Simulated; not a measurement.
# Simulated STM of Ni(221), part 2 of 3

Aim: Tersoff-Hamann images and vacuum spectra of Ni(221).

Plane-wave DFT, PBE-D3(BJ), built-in PAW (the session's first sound run).

So far, work function, upper face (eV): step 2 (relaxing the slab) 4.75.

### 3. Images and spectra

This step: plane-wave DFT, PBE-D3(BJ), built-in PAW; Tersoff-Hamann images.

In the Tersoff-Hamann model the current follows the density of the states between the Fermi level and the bias, at the tip's place. That density is a faint tail, so the mesh is dense, empty bands are added and converged tightly, and narrow windows give the spectrum.

input.yaml reads:

```yaml
crystal:
  lattice:
    - [2.48901587, 0.0, 0.0]
    - [0.0, 7.46704761, 0.0]
    - [0.0, 0.0, 25.8]
  atoms:
    - { symbol: Ni, position: [0.5, 0.83333333, 0.3294573643], spin: 0.7 }
    - { symbol: Ni, position: [0.0, 0.11111111, 0.3521963824], spin: 0.7 }
    - { symbol: Ni, position: [0.5, 0.38888889, 0.3749354005], spin: 0.7 }
    - { symbol: Ni, position: [0.0, 0.66666667, 0.3976744186], spin: 0.7 }
    - { symbol: Ni, position: [0.5, 0.94444444, 0.4204134367], spin: 0.7 }
    - { symbol: Ni, position: [0.0, 0.2245958531, 0.4420264318], spin: 0.7 }
    - { symbol: Ni, position: [0.5, 0.5016146319, 0.464592751], spin: 0.7 }
    - { symbol: Ni, position: [0.0, 0.7783679896, 0.4875887975], spin: 0.7 }
    - { symbol: Ni, position: [0.5, 0.057100579, 0.5090039881], spin: 0.7 }
    - { symbol: Ni, position: [0.0, 0.3326425659, 0.5319411398], spin: 0.7 }
    - { symbol: Ni, position: [0.5, 0.6091860512, 0.5541147233], spin: 0.7 }
    - { symbol: Ni, position: [0.0, 0.8904015521, 0.5758824742], spin: 0.7 }
    - { symbol: Ni, position: [0.5, 0.1716575906, 0.6001875459], spin: 0.7 }
    - { symbol: Ni, position: [0.0, 0.4454100078, 0.6219393864], spin: 0.7 }
    - { symbol: Ni, position: [0.5, 0.7214991118, 0.6429219664], spin: 0.7 }
    - { symbol: Ni, position: [0.0, -0.0047504674, 0.6624302086], spin: 0.7 }
magnetization:
  spin_polarized: true
kpoints:
  mp_grid: { grid: [24, 8, 1] }
hamiltonian:
  xc: pbe
  dispersion: d3bj
scf:
  occupations: { method: fermi_dirac, width: 0.05 }
  convergence: { dr2_threshold: 1.0e-09 }
  n_extra_bands: 31
efield:
  axis: 3
  dipole_correction: true
  ramp_position: 0.97
  ramp_width: 0.06
output:
  band_densities:
    - { e_range: [-0.05, 0] }
    - { e_range: [-0.4, 0] }
    - { e_range: [-1.2, 0] }
    - { e_range: [0, 0.05] }
    - { e_range: [0, 0.4] }
    - { e_range: [0, 1.2] }
    - { e_range: [-2.0, -1.8] }
    - { e_range: [-1.8, -1.6] }
    - { e_range: [-1.6, -1.4] }
    - { e_range: [-1.4, -1.2] }
    - { e_range: [-1.2, -1.0] }
    - { e_range: [-1.0, -0.8] }
    - { e_range: [-0.8, -0.6] }
    - { e_range: [-0.6, -0.4] }
    - { e_range: [-0.4, -0.2] }
    - { e_range: [-0.2, 0.0] }
    - { e_range: [0.0, 0.2] }
    - { e_range: [0.2, 0.4] }
    - { e_range: [0.4, 0.6] }
    - { e_range: [0.6, 0.8] }
    - { e_range: [0.8, 1.0] }
    - { e_range: [1.0, 1.2] }
    - { e_range: [1.2, 1.4] }
    - { e_range: [1.4, 1.6] }
    - { e_range: [1.6, 1.8] }
    - { e_range: [1.8, 2.0] }
  band_residual_tolerance: 0.0001
  dos: { projected: true, e_range: [-5, 4] }
  write_potential: true
  write_density: true
  volumetric_format: npy
```

The run is started by

```console
$ dft run input.yaml --threads 4 --pin off --max-ram 12288MiB --backend cpu --events-out ev --progress --plain --runs-dir out
```

Numbers of over 12 decimals in the logs are rounded to 6 here.

The log of the run:

```text
Warning: the band count 175 (scf.n_extra_bands) hosts the net moment |M| = 11.2000 μB (N_el = 288) but caps the reachable moment at 2·n_bands − N_el = 62.0000 μB, below the 180 bands that the automatic rule leaves for it — a moment growing past the seed, or the majority channel's smearing tail, pins there with fewer empty majority states than that count leaves; raise or omit scf.n_extra_bands unless the cap is intended
[...]
Crystal: 16 atoms, lattice volume = 479.508 Å³
Basis set: ecut = 420 eV, 9355 PW (Γ)
Bands: 175, of which v1, the nominal top of the filled ones, is band 144 counted from 1 (143 counted from 0)
Symmetry: 2 space group operations
k-points: 65 of 192 (time reversal used)
[...]
Starting moments: Σ|m| = 11.2 μB on 16 of 16 sites
[...]
SCF iter   1: F=—  HF=-93421.522280 eV  |F-HF|=—  |Δ(HF+E_count)|=         —  Δρ=4.12e-2 (↑2.17e-2 ↓4.12e-2)  dr2=1.47e1  dr2_m=3.44e0  M=13.720 μB ∫|m|=14.449 μB  β_m=1.00  ethr=3.10e-3  p=-0.000 e·Å  D=-8.91e-9 V/Å  ΔV_dip=0.00 eV  dr2_dipole=1.18e-2  V_vac-E_F(+/−)=7.14/7.14 eV  ⟨swp⟩=8.5  Hψ=105660  notcnv=0  defer=1195
[...]
SCF iter  21: F=-93436.228842 eV  HF=-93436.228842 eV  |F-HF|=1.25e-9  |Δ(HF+E_count)|=  2.33e-10  Δρ=1.69e-7 (↑4.17e-8 ↓1.69e-7)  dr2=5.94e-10  dr2_m=2.14e-11  M=10.822 μB ∫|m|=12.399 μB  ethr=1.00e-12  p=-0.002 e·Å  D=-7.97e-4 V/Å  ΔV_dip=0.02 eV  dr2_dipole=2.04e-10  V_vac-E_F(+/−)=4.74/4.72 eV  ⟨swp⟩=15.1  Hψ=95516  notcnv=0
SCF 1 converged in 21 iterations: F = -93436.228842 eV  dr2 = 5.94e-10
[...]
solved again in the potential of the output density, not every published eigenvalue holds within its bar: in spin ↑, 1780 eigenvalues moved, the lowest at band 8; the one that moved furthest (k=63, band 14), published at -99.695 eV, moved by -0.00019 eV, against a bar of 0.00012 eV; in spin ↓, 1901 eigenvalues moved, the lowest at band 7; the one that moved furthest (k=63, band 14), published at -98.756 eV, moved by  [...]
[...]
NSCF: frozen V_eff on 8 k-points
efield: sawtooth ramp at fractional position 0.9700 (kept from the solve that this one continues, or follows in the run), width 0.0600; the density the first Hamiltonian is built on has a dipole p = -0.002 e·Å; the dipole correction subtracts the counter field D = -7.97e-4 V/Å, which shifts the + side's vacuum level by +0.02 eV against the − side's; the planar-averaged density in the ramp window peaks in size at 5.6e-6 e/Å³
SCF converged after 21 iterations
Magnetization: 10.8224 μB (149.4112 up, 138.5888 down)
Absolute magnetization: 12.4114 μB (∫|ρ↑−ρ↓|, with the PAW one-centre terms)
[...]
Per-site moments (μB) at R_I (Å): [(0.778080, 1.026719), (0.746891, 1.017916), (0.741145, 1.014614), (0.663283, 1.014491), (0.728419, 1.004653), (0.707645, 1.013137), (0.687289, 1.008709), (0.686000, 1.001025), (0.695085, 1.004653), (0.684936, 1.013137), (0.709565, 1.006453), (0.725315, 0.976059), (0.662148, 0.998789), (0.740943, 1.013960), (0.740966, 1.006453), (0.768510, 0.976059)]
Free energy (F): -93436.228842 eV
[...]
Internal energy: -93436.000494 eV  (E = F + TS)
E sigma→0 (E₀):  -93436.114668 eV
Entropy (-TS):   -0.228348 eV (-14.272 meV/atom)
Fermi energy:    3.634958 eV
Dipole field:    D = -0.000785 V/Å  (p = -0.002080 e·Å, saw-weighted, corrected)
Work function:   Φ+ = 4.7380 eV   Φ− = 4.7177 eV
[...]
--- Band table (eV; the first three rows and the last of 130) ---
  k-point 0 ↑: bands = [... 140 lower, 2.7948, 2.8673, 2.8699, 2.8989, 2.9390, 2.9638, 2.9916, 3.0049, ... 27 higher]
  k-point 1 ↑: bands = [... 140 lower, 2.8313, 2.8545, 2.8754, 2.8880, 2.9342, 2.9361, 2.9665, 3.0129, ... 27 higher]
  k-point 2 ↑: bands = [... 140 lower, 2.8334, 2.8568, 2.8833, 2.8970, 2.9168, 2.9532, 2.9780, 3.0039, ... 27 higher]
  k-point 64 ↓: bands = [... 140 lower, 3.9706, 4.0084, 4.0136, 4.0306, 4.9936, 5.0129, 5.0328, 5.0416, ... 27 higher]
--- Band densities, each state counted as filled ---
  window                                       electrons  max residual (eV)  cut levels
  e_range: [-0.05, 0]                0.145833 + 1.302083             2.8e-6           0
  e_range: [-0.4, 0]                 1.057292 + 9.145833             2.8e-6           0
  e_range: [-1.2, 0]               22.104167 + 25.479167             2.8e-6           0
  e_range: [0, 0.05]                 0.192708 + 1.041667             2.9e-6           0
  e_range: [0, 0.4]                 1.083333 + 10.000000             9.1e-6           0
  e_range: [0, 1.2]                 3.171875 + 12.760417             4.6e-5           0
  e_range: [-2, -1.8]                3.802083 + 3.973958             2.2e-6           0
  e_range: [-1.8, -1.6]              3.937500 + 5.010417             2.2e-6           0
  e_range: [-1.6, -1.4]              4.229167 + 5.067708             2.2e-6           0
  e_range: [-1.4, -1.2]              4.598958 + 3.734375             2.1e-6           0
  e_range: [-1.2, -1]                5.302083 + 4.177083             2.2e-6           0
  e_range: [-1, -0.8]                5.484375 + 3.802083             2.1e-6           0
  e_range: [-0.8, -0.6]              7.859375 + 4.260417             2.0e-6           0
  e_range: [-0.6, -0.4]              2.401042 + 4.093750             1.8e-6           0
  e_range: [-0.4, -0.2]              0.546875 + 4.526042             2.1e-6           0
  e_range: [-0.2, 0]                 0.510417 + 4.619792             2.8e-6           0
  e_range: [0, 0.2]                  0.541667 + 6.005208             9.1e-6           0
  e_range: [0.2, 0.4]                0.541667 + 3.994792             9.0e-6           0
  e_range: [0.4, 0.6]                0.494792 + 0.786458             4.6e-5           0
  e_range: [0.6, 0.8]                0.604167 + 0.635417             3.6e-5           0
  e_range: [0.8, 1]                  0.588542 + 0.630208             3.3e-5           0
  e_range: [1, 1.2]                  0.401042 + 0.708333             4.0e-5           0
  e_range: [1.2, 1.4]                0.442708 + 0.598958             3.2e-5           0
  e_range: [1.4, 1.6]                0.531250 + 0.510417             3.2e-5           0
  e_range: [1.6, 1.8]                0.484375 + 0.604167             2.7e-5           0
  e_range: [1.8, 2]                  0.468750 + 0.489583             3.4e-5           0
```

Wall time 19 min (4 threads of AMD EPYC 7R13 (Zen 3), shared host); peak memory 10 GiB; 76 min of CPU time.

Reading the cycles: dr2 is the Hartree energy of the density residual (eV), the measure of convergence; HF is the Harris–Foulkes estimate of the energy, which meets the free energy F at convergence.

This step gave:

| Quantity | Value |
| --- | --- |
| energy at zero smearing | -93436.1147 eV |
| total moment | 10.82 μB |
| work function, upper face | 4.738 eV |
| work function, lower face | 4.718 eV |
| dipole along the normal | -0.002080 e·Å |
| decay constant at -0.05 V | 1.180 Å⁻¹ |
| decay constant at -0.4 V | 1.192 Å⁻¹ |
| decay constant at -1.2 V | 1.235 Å⁻¹ |
| decay constant at +0.05 V | 1.179 Å⁻¹ |
| decay constant at +0.4 V | 1.147 Å⁻¹ |
| decay constant at +1.2 V | 1.067 Å⁻¹ |
| step between the vacuum levels | 0.02027 eV |

Tip height over the top atom over a1 and a2. Constant current at the density 2.044e-06 e/Å^3, sample bias +0.05 V.

Ten even steps from '_' (3.06 Å) to '@' (3.74 Å):
```
@@@@@@@@@@@@@@@@@@@@@@@@@@@@@@@@@@@@
@@@@@@@@@@@@@@@@@@@@@@@@@@@@@@@@@@@@
@@@@@@@@@@@@@@@@@@@@@@@@@@@@@@@@@@@@
@@@@@@@@@@@@@@@@@@@@@@@@@@@@@@@@@@@@
%%%%%%%%%%%%%%%%%%%%%%%%%%%%%%%%%%%%
####################################
******##########################****
************************************
++++++++++++++++++++++++++++++++++++
====================================
------------------------------------
::::::::::::::::::::::::::::::::::::
....................................
____________________________________
____________________________________
____________________________________
____________________________________
....................................
------------------------------------
====================================
************************************
####################################
%%%%%%%%%%%%%%%%%%%%%%%%%%%%%%%%%%%%
@@@@@@@@@@@@@@@@@@@@@@@@@@@@@@@@@@@@
@@@@@@@@@@@@@@@@@@@@@@@@@@@@@@@@@@@@
```
Columns: a1 from 0 to 0.944; rows upwards: a2 from 0 to 0.96.

Tip height over the top atom over a1 and a2. Constant current at the density 2.354e-05 e/Å^3, sample bias +0.4 V.

Ten even steps from '0' (2.96 Å) to '9' (3.79 Å):
```
999999999999999999
999999999999999999
999999988888999999
888888888888888888
777777777777777777
666666666666666666
555555555555555555
444444444444444444
333334444444443333
333333333333333333
222222222222222222
111111111111111111
000000000000000000
000000000000000000
000000000000000000
000000000000000000
111111111111111111
333333333333333333
444444444444444444
666666666666666666
777777777777777777
888888888888888888
999999999999999999
999999999999999999
999999999999999999
```
Columns: a1 from 0 to 0.944; rows upwards: a2 from 0 to 0.96.

Tip height over the top atom over a1 and a2. Constant current at the density 2.337e-06 e/Å^3, sample bias -0.05 V.

Ten even steps from '_' (2.76 Å) to '@' (3.80 Å):
```
@@@@@@@@@@@@@@@@@@@@@@@@@@@@@@@@@@@@
@@@@@@@@@@@@@@@@@@@@@@@@@@@@@@@@@@@@
@@@@@@@@@@@@@@@@@@@@@@@@@@@@@@@@@@@@
@@@@@@@@@@@@@@@@@@@@@@@@@@@@@@@@@@@@
%%%%%%%%%%%%%%%%%%%%%%%%%%%%%%%%%%%%
%%%%%%%%%%%%%%%%%%%%%%%%%%%%%%%%%%%%
####################################
************************************
++++++++++++++++++++++++++++++++++++
====================================
------------------------------------
::::::::::::::::::::::::::::::::::::
....................................
____________________________________
____________________________________
____________________________________
....................................
::::::::::::::::::::::::::::::::::::
====================================
**++++++++++++++++++++++++++++++++++
####################################
%%%%%%%%%%%%%%%%%%%%%%%%%%%%%%%%%%%%
@@@@@@%%%%%%%%%%%%%%%%%%%%%%%%%%@@@@
@@@@@@@@@@@@@@@@@@@@@@@@@@@@@@@@@@@@
@@@@@@@@@@@@@@@@@@@@@@@@@@@@@@@@@@@@
```
Columns: a1 from 0 to 0.944; rows upwards: a2 from 0 to 0.96.

Tip height over the top atom over a1 and a2. Constant current at the density 1.620e-05 e/Å^3, sample bias -0.4 V, tip polarisation 0.4 along the up spin.

Ten even steps from '_' (2.90 Å) to '@' (3.78 Å):
```
@@@@@@@@@@@@@@@@@@@@@@@@@@@@@@@@@@@@
@@@@@@@@@@@@@@@@@@@@@@@@@@@@@@@@@@@@
@@@@@@@@@@@@@@@@@@@@@@@@@@@@@@@@@@@@
@@@@@@@@@@@@@@@@@@@@@@@@@@@@@@@@@@@@
%%%%%%%%%%%%%%%%%%%%%%%%%%%%%%%%%%%%
####################################
************************************
++++++++++++++++++++++++++++++++++++
======++++++++++++++++++++++++++====
----------==================--------
::::::::::::::::::::::::::::::::::::
....................................
....................................
____________________________________
____________________________________
____________________________________
....................................
::::::::::::::::::::::::::::::::::::
====================================
++++++++++++++++++++++++++++++++++++
########**********************######
%%%%%%%%%%%%%%##########%%%%%%%%%%%%
%%%%%%%%%%%%%%%%%%%%%%%%%%%%%%%%%%%%
@@@@@@@@@@@@@@@@@@@@@@@@@@@@@@@@@@@@
@@@@@@@@@@@@@@@@@@@@@@@@@@@@@@@@@@@@
```
Columns: a1 from 0 to 0.944; rows upwards: a2 from 0 to 0.96.

Density over a1 and a2. Constant height 3.5 Å over the top atom, sample bias -1.2 V.

Ten even steps from '_' (0.16 × 1e-4 e/Å³) to '@' (1.04 × 1e-4 e/Å³):
```
@@@@@@@@@@@@@@@@@@@@@@@@@@@@@@@@@@@@
@@@@@@@@@@@@@@@@@@@@@@@@@@@@@@@@@@@@
%%%%%%%%%%%%%%%%%%%%%%%%%%%%%%%%%%%%
####################################
************************************
++++++++++++++++++++++++++++++++++++
====================================
------------------------------------
::::::::::::::::::::::::::::::::::::
....................................
....................................
____________________________________
____________________________________
____________________________________
____________________________________
____________________________________
____________________________________
____________________________________
....................................
::::::::::::::::::::::::::::::::::::
====================================
++++++++++++++++++++++++++++++++++++
####################################
%%%%%%%%%%%%%%%%%%%%%%%%%%%%%%%%%%%%
@@@@@@@@@@@@@@@@@@@@@@@@@@@@@@@@@@@@
```
Columns: a1 from 0 to 0.944; rows upwards: a2 from 0 to 0.96.

The local density of states 4 A over the top atom by energy, zero at the Fermi level; values in e/(Å³ eV):

| energy (eV) | mean over the cell | over Ni (atom 16) |
| --- | --- | --- |
| -1.90 | 2.4e-6 | 3.6e-6 |
| -1.70 | 4.3e-6 | 6.5e-6 |
| -1.50 | 5.1e-6 | 8.1e-6 |
| -1.30 | 6.4e-6 | 1.0e-5 |
| -1.10 | 1.1e-5 | 1.8e-5 |
| -0.90 | 1.1e-5 | 1.9e-5 |
| -0.70 | 1.3e-5 | 2.2e-5 |
| -0.50 | 1.4e-5 | 2.7e-5 |
| -0.30 | 1.3e-5 | 2.6e-5 |
| -0.10 | 1.6e-5 | 2.8e-5 |
| -0.03 | 1.4e-5 | 2.8e-5 |
| 0.03 | 1.3e-5 | 2.1e-5 |
| 0.10 | 1.8e-5 | 3.3e-5 |
| 0.30 | 2.0e-5 | 3.8e-5 |
| 0.50 | 2.6e-5 | 4.6e-5 |
| 0.70 | 3.5e-5 | 6.1e-5 |
| 0.90 | 5.7e-5 | 1.0e-4 |
| 1.10 | 4.2e-5 | 7.6e-5 |
| 1.30 | 6.3e-5 | 1.2e-4 |
| 1.50 | 6.4e-5 | 1.2e-4 |
| 1.70 | 7.9e-5 | 1.4e-4 |
| 1.90 | 4.4e-5 | 7.1e-5 |

Spin polarisation of the vacuum states at 4 A against energy, zero at the Fermi level:

| energy (eV) | mean over the cell | over Ni (atom 16) |
| --- | --- | --- |
| -1.90 | 0.195 | 0.279 |
| -1.70 | 0.433 | 0.435 |
| -1.50 | 0.403 | 0.447 |
| -1.30 | 0.260 | 0.306 |
| -1.10 | 0.00325 | 0.222 |
| -0.90 | 0.0113 | 0.166 |
| -0.70 | -0.0783 | 0.101 |
| -0.50 | 0.0244 | 0.111 |
| -0.30 | -0.288 | -0.284 |
| -0.10 | -0.463 | -0.473 |
| -0.03 | -0.463 | -0.452 |
| 0.03 | 0.0689 | -0.101 |
| 0.10 | -0.317 | -0.416 |
| 0.30 | -0.121 | -0.272 |
| 0.50 | 0.239 | 0.179 |
| 0.70 | 0.381 | 0.424 |
| 0.90 | -0.0372 | 0.0172 |
| 1.10 | -0.182 | -0.164 |
| 1.30 | -0.157 | -0.168 |
| 1.50 | -0.0569 | -0.123 |
| 1.70 | -0.120 | -0.136 |
| 1.90 | 0.0256 | -0.0300 |

States from 0 to 0.4 eV. Table of planar mean of the window's density by height over the top atom:

| height over the top atom (Å) | planar mean of the window's density (e/Å³) |
| --- | --- |
| 1.50 | 0.00187 |
| 1.75 | 0.00112 |
| 2.00 | 6.5e-4 |
| 2.25 | 3.8e-4 |
| 2.50 | 2.2e-4 |
| 2.75 | 1.3e-4 |
| 3.00 | 7.3e-5 |
| 3.25 | 4.1e-5 |
| 3.50 | 2.4e-5 |
| 3.75 | 1.3e-5 |
| 4.00 | 7.5e-6 |
| 4.25 | 4.2e-6 |
| 4.50 | 2.4e-6 |
| 4.75 | 1.3e-6 |
| 5.00 | 7.4e-7 |
| 5.25 | 4.2e-7 |
| 5.50 | 2.3e-7 |
| 5.75 | 1.3e-7 |
| 6.00 | 7.3e-8 |
| 6.25 | 4.1e-8 |
| 6.50 | 2.3e-8 |
| 6.75 | 1.3e-8 |
| 7.00 | 7.3e-9 |

[end of part 2 of 3]

[Logs are printed without paths, hosts, clocks, repeated set-up lines and the standing remarks that a program may print on its own settings, such as how far it seeks lower states.]

[Hosts, paths, dates, database ids (printed as entryN), source tags and the programs' standing remarks are cut or masked in the printed files.]
